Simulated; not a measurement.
# 1T-CaF2 on Pb(111): work function and capacitance, part 4 of 4

How does 1T-CaF2 on Pb(111) act as a gate dielectric or work-function layer?

Plane-wave DFT, PBEsol, built-in PAW.

So far, work function, upper face (eV): step 2 (the bare metal) 4.00; step 3 (7 atoms, units 1) 3.77; step 7 (10 atoms, units 2) 3.77.

### 11. Film on the metal, relaxed, 13 atoms, units 3

This step: plane-wave DFT, PBEsol, built-in PAW.

System of this step: 3 units of 1T-CaF2 on Pb(111). The cell holds 13 atoms: 4 Pb, 6 F and 3 Ca. Its edges and angles: a = 3.580 Å, b = 3.580 Å, c = 40.434 Å, α = 90.0°, β = 90.0°, γ = 120.0°. Regions: metal, 4 atoms (4 Pb); film, 9 atoms (6 F and 3 Ca). Vacuum lies along c.

The next thickness, treated alike, to see whether the work function has settled and what the added layers screen.

input.yaml reads:

```yaml
crystal:
  lattice:
    - [3.58, 0.0, 0.0]
    - [-1.79, 3.1003709455, 0.0]
    - [0.0, 0.0, 40.4342132613]
  atoms:
    - { symbol: Pb, position: [0.0, 0.0, 0.2225837793] }
    - { symbol: Pb, position: [0.66666667, 0.33333333, 0.2920000557] }
    - { symbol: Pb, position: [0.33333333, 0.66666667, 0.3614163321] }
    - { symbol: Pb, position: [0.0, 0.0, 0.4308326085] }
    - { symbol: F, position: [0.0, 0.0, 0.5075003547] }
    - { symbol: Ca, position: [0.33333333, 0.66666667, 0.5302279545] }
    - { symbol: F, position: [0.66666666, 0.33333334, 0.5529555542] }
    - { symbol: F, position: [0.0, 0.0, 0.619730688] }
    - { symbol: Ca, position: [0.33333333, 0.66666667, 0.6424582877] }
    - { symbol: F, position: [0.66666666, 0.33333334, 0.6651858875] }
    - { symbol: F, position: [0.0, 0.0, 0.7319610212] }
    - { symbol: Ca, position: [0.33333333, 0.66666667, 0.754688621] }
    - { symbol: F, position: [0.66666666, 0.33333334, 0.7774162207] }
kpoints:
  mp_grid: { grid: [12, 12, 1] }
hamiltonian:
  xc: pbesol
scf:
  occupations: { method: fermi_dirac, width: 0.1 }
  convergence: { dr2_threshold: 1.0e-09 }
efield:
  axis: 3
  dipole_correction: true
  ramp_position: 0.97
  ramp_width: 0.06
relax:
  f_tol: 0.01
  max_steps: 90
  constraints: [{ sites: [0, 1] }]
output:
  write_potential: true
  write_density: true
  volumetric_format: npy
```

Started as:

```sh
dft run input.yaml --threads 4 --pin off --max-ram 12288MiB --backend cpu --events-out ev --progress --plain --runs-dir out
```

Numbers of over 12 decimals in the logs are rounded to 6 here.

Output:

```text
[...]
Crystal: 13 atoms, lattice volume = 448.793 Å³
Basis set: ecut = 420 eV, 8637 PW (Γ), exchange–correlation on 48×48×576 points (8 copies of the dense FFT grid, shifted against one another)
Bands: 77, of which v1, the nominal top of the filled ones, is band 64 counted from 1 (63 counted from 0)
Symmetry: 6 space group operations
[...]
- { symbol: F, position: [4.600071063984253e-17, -2.7043894645596928e-17, 0.633894] }
    - { symbol: Ca, position: [0.333333, 0.666667, 0.656991] }
    - { symbol: F, position: [0.666667, 0.333333, 0.680086] }
    - { symbol: F, position: [5.591402969379038e-17, -2.7043894645596925e-17, 0.757983] }
    - { symbol: Ca, position: [0.333333, 0.666667, 0.781076] }
    - { symbol: F, position: [0.666667, 0.333333, 0.804135] }
[key lines of the parts left out:]
SCF converged after 10 iterations
Free energy (F): -57220.523510 eV
Fermi energy:    3.311470 eV
Dipole field:    D = 0.005058 V/Å  (p = 0.012545 e·Å, saw-weighted, corrected)
Work function:   Φ+ = 3.7700 eV   Φ− = 3.9745 eV
```

Wall time 3.2 min (4 threads of Arm Neoverse V1, shared host); peak memory 1.3 GiB.

Relaxation path:

| step | energy less that of the first step (eV) | largest force component (eV/Å) |
| --- | --- | --- |
| 1 | 0.0000 | 0.2396 |
| 2 | -0.0209 | 0.0378 |
| 3 | -0.0223 | 0.0074 |
| 4 | -0.0235 | 0.0235 |
| 5 | -0.0257 | 0.0237 |
| 6 | -0.0272 | 0.0102 |
| 7 | -0.0280 | 0.0026 |
| 8 | -0.0283 | 0.0017 |
| 9 | -0.0284 | 0.0009 |

Forces are held to the 6 operations that the run works with; a distortion that breaks them can't arise in this run.

The atoms that moved most (Å):

| atom | dx | dy | dz | length |
| --- | --- | --- | --- | --- |
| F13 | 0.000 | 0.000 | 1.080 | 1.080 |
| Ca12 | 0.000 | 0.000 | 1.067 | 1.067 |
| F11 | 0.000 | 0.000 | 1.052 | 1.052 |
| F10 | 0.000 | 0.000 | 0.602 | 0.602 |
| Ca9 | 0.000 | 0.000 | 0.588 | 0.588 |
| F8 | 0.000 | 0.000 | 0.573 | 0.573 |
| F7 | 0.000 | 0.000 | 0.151 | 0.151 |
| Ca6 | 0.000 | 0.000 | 0.136 | 0.136 |

Running mean over 2.807 and then 4.538 Å of the planar mean; the ramp of the sawtooth is left out. The electron's electrostatic potential energy less the Fermi level by z:

| z (Å) | electron's electrostatic potential energy less the Fermi level (eV) |
| --- | --- |
| 4 | 3.95 |
| 5 | 3.69 |
| 6 | 2.49 |
| 7 | 0.580 |
| 8 | -1.40 |
| 9 | -3.33 |
| 10 | -4.69 |
| 11 | -5.05 |
| 12 | -5.08 |
| 13 | -5.11 |
| 14 | -5.25 |
| 15 | -5.30 |
| 16 | -5.13 |
| 17 | -4.18 |
| 18 | -3.09 |
| 19 | -2.86 |
| 20 | -3.15 |
| 21 | -3.14 |
| 22 | -2.93 |
| 23 | -2.45 |
| 24 | -2.13 |
| 25 | -2.38 |
| 26 | -2.84 |
| 27 | -2.88 |
| 28 | -2.40 |
| 29 | -2.06 |
| 30 | -2.33 |
| 31 | -2.83 |
| 32 | -2.79 |
| 33 | -1.52 |
| 34 | 0.639 |
| 35 | 2.61 |
| 36 | 3.59 |

The relaxation took 9 steps and lowered the energy by 0.028 eV; the largest force on the free atoms ends at 8.6e-4 eV/Å.

By hand: a sheet of dipoles makes a step −p/(ε₀A) in the electron's potential. With e/ε₀ = 180.95 V·Å, p = 0.01255 e·Å and A = 11.10 Å², that is −180.95 × (0.01255) / 11.10 = -0.205 eV, and the two vacuum levels of the run differ by -0.205 eV.

The work function is now 3.77 eV, -0.23 eV from the bare metal.

### 12. Atoms held, 13 atoms, units 3, field 0.1 V/Å

input.yaml reads:

```yaml
crystal:
  lattice:
    - [3.58, 0.0, 0.0]
    - [-1.79, 3.1003709455, 0.0]
    - [0.0, 0.0, 40.4342132613]
  atoms:
    - { symbol: Pb, position: [0.0, 0.0, 0.2225837793] }
    - { symbol: Pb, position: [0.6666666667, 0.3333333333, 0.2920000557] }
    - { symbol: Pb, position: [0.3333333333, 0.6666666667, 0.3613036591] }
    - { symbol: Pb, position: [0.0, 0.0, 0.42764627] }
    - { symbol: F, position: [0.0, 0.0, 0.5106284327] }
    - { symbol: Ca, position: [0.3333333333, 0.6666666667, 0.5335825415] }
    - { symbol: F, position: [0.6666666667, 0.3333333333, 0.5566849652] }
    - { symbol: F, position: [0.0, 0.0, 0.6338940658] }
    - { symbol: Ca, position: [0.3333333333, 0.6666666667, 0.6569907967] }
    - { symbol: F, position: [0.6666666667, 0.3333333333, 0.6800855386] }
    - { symbol: F, position: [0.0, 0.0, 0.7579830187] }
    - { symbol: Ca, position: [0.3333333333, 0.6666666667, 0.7810758741] }
    - { symbol: F, position: [0.6666666667, 0.3333333333, 0.8041346656] }
kpoints:
  mp_grid: { grid: [12, 12, 1] }
hamiltonian:
  xc: pbesol
scf:
  occupations: { method: fermi_dirac, width: 0.1 }
  convergence: { dr2_threshold: 1.0e-10 }
efield:
  axis: 3
  dipole_correction: true
  ramp_position: 0.97
  ramp_width: 0.06
  amplitude: 0.1
output:
  write_potential: true
  write_density: true
  volumetric_format: npy
```

Output:

```text
[...]
Crystal: 13 atoms, lattice volume = 448.793 Å³
Basis set: ecut = 420 eV, 8637 PW (Γ)
Bands: 77, of which v1, the nominal top of the filled ones, is band 64 counted from 1 (63 counted from 0)
Symmetry: 6 space group operations
[...]
k-points: 19 of 144 (time reversal used)
[...]
k-point 0: bands = [... 60 lower, -0.0901, 1.9225, 4.3981, 5.3661, 5.9064, 6.3543, 6.7445, 7.1513, ... 9 higher]
  k-point 1: bands = [... 60 lower, 0.0323, 2.0168, 4.4491, 5.4985, 6.0215, 6.4200, 6.8256, 7.0030, ... 9 higher]
  k-point 2: bands = [... 60 lower, 0.3890, 2.2618, 4.2783, 5.1637, 5.4984, 5.8764, 6.3064, 6.4860, ... 9 higher]
  k-point 18: bands = [... 60 lower, 0.6859, 0.7353, 0.8819, 1.6770, 1.6813, 2.2358, 2.9183, 2.9586, ... 9 higher]
[key lines of the parts left out:]
SCF converged after 15 iterations
Free energy (F): -57220.530736 eV
Fermi energy:    3.022325 eV
Dipole field:    D = 0.049681 V/Å  (p = 0.123218 e·Å, saw-weighted, corrected)
```

The job ended after 39 s (4 threads; peak memory 1.4 GiB).

The dipole is 0.123 e·Å.

### 13. Atoms held, 13 atoms, units 3, field -0.1 V/Å

Changes to input.yaml since step 12:

```diff
@@ -31,3 +31,3 @@
   ramp_width: 0.06
-  amplitude: 0.1
+  amplitude: -0.1
 output:
```

Output:

```text
[...]
Crystal: 13 atoms, lattice volume = 448.793 Å³
Basis set: ecut = 420 eV, 8637 PW (Γ)
Bands: 77, of which v1, the nominal top of the filled ones, is band 64 counted from 1 (63 counted from 0)
Symmetry: 6 space group operations
[...]
k-points: 19 of 144 (time reversal used)
[...]
k-point 0: bands = [... 60 lower, 0.4842, 2.4996, 4.8581, 4.9796, 5.4906, 6.0840, 6.6988, 7.0836, ... 9 higher]
  k-point 1: bands = [... 60 lower, 0.6068, 2.5940, 4.9721, 5.0662, 5.6010, 6.1642, 6.7985, 7.0855, ... 9 higher]
  k-point 2: bands = [... 60 lower, 0.9643, 2.8391, 4.8525, 5.4102, 5.7258, 5.9032, 6.1012, 6.4099, ... 9 higher]
  k-point 18: bands = [... 60 lower, 1.2613, 1.3123, 1.4581, 2.2525, 2.2590, 2.8120, 3.4963, 3.5329, ... 9 higher]
[key lines of the parts left out:]
SCF converged after 15 iterations
Free energy (F): -57220.528224 eV
Fermi energy:    3.598973 eV
Dipole field:    D = -0.039535 V/Å  (p = -0.098055 e·Å, saw-weighted, corrected)
```

It took 38 s on 4 threads; peak memory 1.4 GiB.

The dipole is -0.0981 e·Å.

### 14. Response with the atoms held, 13 atoms, units 3

This step: plane-wave DFT, PBEsol, built-in PAW; a film on a metal in a field, atoms held.

Local field over the applied field, running mean. From the potentials at -0.1 and 0.1 V/Å; running mean over 2.807 and then 4.538 Å. The local field over applied field by z:

| z (Å) | local field over applied field |
| --- | --- |
| 6 | 0.754 |
| 8 | 0.343 |
| 10 | 0.0476 |
| 12 | 1.3e-4 |
| 14 | 0.00161 |
| 16 | 0.0299 |
| 18 | 0.210 |
| 20 | 0.395 |
| 22 | 0.534 |
| 24 | 0.595 |
| 26 | 0.571 |
| 28 | 0.588 |
| 30 | 0.591 |
| 32 | 0.593 |
| 34 | 0.790 |

From the metal's top layer to the film's top atom it is 15.2 Å, gap included. Seen from far outside, the potential is that of a bare conductor whose surface lies 7.25 Å under the top atom: the vacuum-equivalent thickness, 7.25 Å.

### 15. Work function against thickness

This step: plane-wave DFT, PBEsol, built-in PAW; work function against the film's thickness.

The runs are now put side by side.

Work function, upper face against units of the film:

| units of the film | work function, upper face (eV) |
| --- | --- |
| 0.00 | 4.00 |
| 1.00 | 3.77 |
| 2.00 | 3.77 |
| 3.00 | 3.77 |

Table of dipole along the normal by units of the film:

| units of the film | dipole along the normal (e·Å) |
| --- | --- |
| 0.00 | -0.00189 |
| 1.00 | 0.0128 |
| 2.00 | 0.0126 |
| 3.00 | 0.0125 |

### 16. Capacitance series, atoms held

This step: plane-wave DFT, PBEsol, built-in PAW; capacitance of a film on a metal against thickness, atoms held.

Films in series add their inverse capacitances, so the voltage drop grows with thickness at the rate 1/ε.

Numbers from this step:

- slope: 0.5834
- ε of the interior: 1.714
- intercept of the fit: -1.633 Å

The vacuum-equivalent thickness by film thickness:

| film thickness (Å) | vacuum-equivalent thickness (Å) |
| --- | --- |
| 5.21 | 1.40 |
| 10.21 | 4.32 |
| 15.22 | 7.25 |

By hand, from the thinnest and the thickest film: slope = (7.248 − 1.404) / (15.223 − 5.206) = 0.583, so ε = 1/0.583 = 1.71.

### 17. Varying the input

This step: plane-wave DFT, PBEsol, built-in PAW.

System of this step: 1 unit of 1T-CaF2 on Pb(111). The cell holds 7 atoms: 4 Pb, 2 F and 1 Ca. Its edges and angles: a = 3.580 Å, b = 3.580 Å, c = 31.358 Å, α = 90.0°, β = 90.0°, γ = 120.0°. Regions: metal, 4 atoms (4 Pb); film, 3 atoms (2 F and 1 Ca). Vacuum lies along c.

An input spoilt on purpose, to show how the run answers: it repeats the earlier run at 0.1 V/Å, 1 unit with scf.occupations from method: fermi_dirac, width: 0.1 removed, and scf.max_iter set to 100.

input.yaml reads:

```yaml
crystal:
  lattice:
    - [3.58, 0.0, 0.0]
    - [-1.79, 3.1003709455, 0.0]
    - [0.0, 0.0, 31.3583228023]
  atoms:
    - { symbol: Pb, position: [0.0, 0.0, 0.2870051455] }
    - { symbol: Pb, position: [0.6666666667, 0.3333333333, 0.3765122452] }
    - { symbol: Pb, position: [0.3333333333, 0.6666666667, 0.4657621244] }
    - { symbol: Pb, position: [0.0, 0.0, 0.5512807289] }
    - { symbol: F, position: [0.0, 0.0, 0.6579848578] }
    - { symbol: Ca, position: [0.3333333333, 0.6666666667, 0.6875701366] }
    - { symbol: F, position: [0.6666666667, 0.3333333333, 0.7173065124] }
kpoints:
  mp_grid: { grid: [12, 12, 1] }
hamiltonian:
  xc: pbesol
scf:
  convergence: { dr2_threshold: 1.0e-10 }
  max_iter: 100
efield:
  axis: 3
  dipole_correction: true
  ramp_position: 0.9574
  ramp_width: 0.0694
  amplitude: 0.1
output:
  write_potential: true
  write_density: true
  volumetric_format: npy
```

Output:

```text
Error: YAML parse error: `scf.occupations.method` is required: fixed only where the cell keeps a band gap throughout the run, explicit beside scf.occupations.values (under evaluate: without them), else a smearing such as fermi_dirac (scf.occupations.width is optional; its entry in the input reference gives the default)
```

Wall time 0.02 s (4 threads); peak memory 0.022 GiB.

The input was rejected at the start.

The program's message: “Error: YAML parse error: `scf.occupations.method` is required: fixed only where the cell keeps a band gap throughout the run, explicit beside scf.occupations.values (under evaluate: without them), els …”

The fault put into the input: no occupation method.

### 18. Varying the input: scf.mixing.preconditioner = "local_kerker"

Another changed input: it repeats the earlier run at 0.1 V/Å, 1 unit with scf.mixing.preconditioner to local_kerker.

Changes to input.yaml since step 17:

```diff
@@ -18,4 +18,5 @@
 scf:
+  occupations: { method: fermi_dirac, width: 0.1 }
   convergence: { dr2_threshold: 1.0e-10 }
-  max_iter: 100
+  mixing: { preconditioner: local_kerker }
 efield:
```

Output:

```text
[...]
Crystal: 7 atoms, lattice volume = 348.056 Å³
Basis set: ecut = 420 eV, 6699 PW (Γ)
Bands: 48, of which v1, the nominal top of the filled ones, is band 40 counted from 1 (39 counted from 0)
Symmetry: 6 space group operations
[...]
k-points: 19 of 144 (time reversal used)
[...]
SCF iter   1: F=—  HF=-50421.390272 eV  |F-HF|=—  |Δ(HF+E_count)|=         —  Δρ=3.70e-2  dr2=5.81e0  ethr=3.10e-3  p=0.098 e·Å  D=5.12e-2 V/Å  ΔV_dip=-1.60 eV  dr2_dipole=2.63e-1  V_vac-E_F(+/−)=5.69/4.44 eV  ⟨swp⟩=15.5  Hψ=5245  notcnv=0
[...]
SCF iter  32: F=-50419.704316 eV  HF=-50419.704316 eV  |F-HF|=2.91e-11  |Δ(HF+E_count)|=  3.20e-10  Δρ=8.27e-8  dr2=3.82e-11  ethr=1.00e-12  p=0.098 e·Å  D=5.09e-2 V/Å  ΔV_dip=-1.60 eV  dr2_dipole=1.71e-12  V_vac-E_F(+/−)=4.59/3.34 eV  ⟨swp⟩=10.7  Hψ=3398  notcnv=0
SCF 1 converged in 32 iterations: F = -50419.704316 eV  dr2 = 3.82e-11
[...]
SCF converged after 32 iterations
Stability not checked: this state was not tested for a lower state beside it, because the mixer in use, unlike msr1, does not test its closes by its own steps (another_mixer; see scf.mixing.algorithm and scf.lower_state_search)
Free energy (F): -50419.704316 eV
[...]
Internal energy: -50419.632843 eV  (E = F + TS)
E sigma→0 (E₀):  -50419.668580 eV
Entropy (-TS):   -0.071472 eV (-10.210 meV/atom)
Fermi energy:    2.531032 eV
Dipole field:    D = 0.050899 V/Å  (p = 0.097903 e·Å, saw-weighted, corrected)
Work function:   not extracted (applied field tilts the vacuum); planar V_es + V_field profile in the machine report
[...]
--- Band table (eV; the first three rows and the last of 19) ---
  k-point 0: bands = [... 36 lower, -0.5807, 1.4352, 3.9129, 5.2548, 5.9047, 6.5346, 6.9235, 7.1625, ... 4 higher]
  k-point 1: bands = [... 36 lower, -0.4584, 1.5294, 3.9629, 5.3646, 5.9657, 6.4870, 6.5609, 6.9392, ... 4 higher]
  k-point 2: bands = [... 36 lower, -0.1017, 1.7737, 3.7881, 4.6726, 5.0128, 5.6817, 5.9916, 6.2868, ... 4 higher]
  k-point 18: bands = [... 36 lower, 0.1926, 0.2420, 0.3875, 1.1858, 1.1900, 1.7468, 2.4278, 2.4680, ... 4 higher]
```

The job ended after 23 s (4 threads; peak memory 0.82 GiB).

Numbers from this step:

```yaml
energy_at_zero_smearing: -50419.6686 eV
dipole_along_the_normal: 0.09790 e·Å
```

| quantity | this run | earlier run | difference |
| --- | --- | --- | --- |
| dipole along the normal (e·Å) | 0.09790 | 0.09791 | -3.8e-6 |

The dipole moves by under 0.5 % or 5e-5 e·Å. The run took 32 SCF cycles against 14.

### 19. Summary of results

```yaml
work_function_of_the_strained_metal: 4.00 eV
work_function_with_1_unit: 3.77 eV
work_function_with_2_units: 3.77 eV
work_function_with_3_units: 3.77 eV
electronic_eps_of_the_film: 1.71
vacuum_equivalent_thickness_3_units_atoms_held: 7.25 Å
```

In words: The thickest film changes the work function by -0.23 eV, to 3.77 eV, and the film's electronic ε comes to 1.71. The change is set by the first layers and then levels off. Each further ångström of film adds 0.58 Å of vacuum-equivalent thickness with the atoms held. The intercept, -1.6 Å, holds the interface and the free surface together; it counts up to the top atom, and the screening charge reaches about an ångström beyond that. Film thickness counts from the metal's top layer to the film's top atom, and the fit includes the thinnest film, which has no interior. There is no dispersion term, so a weakly bound film may sit too far out, which weakens the change of the work function. The metal is strained by 2.3 % against its tabulated lattice to fit the film, and one registry was run.

[Logs are printed without paths, hosts, clocks, repeated set-up lines and the standing remarks that a program may print on its own settings, such as how far it seeks lower states.]

[Hosts, paths, dates, database ids (printed as entryN), source tags and the programs' standing remarks are cut or masked in the printed files.]

[Maps of the electrostatic potential energy from the program leave out the sawtooth potential of an applied field or a dipole correction, so their vacuum need not be flat; planar profiles and work functions include it.]
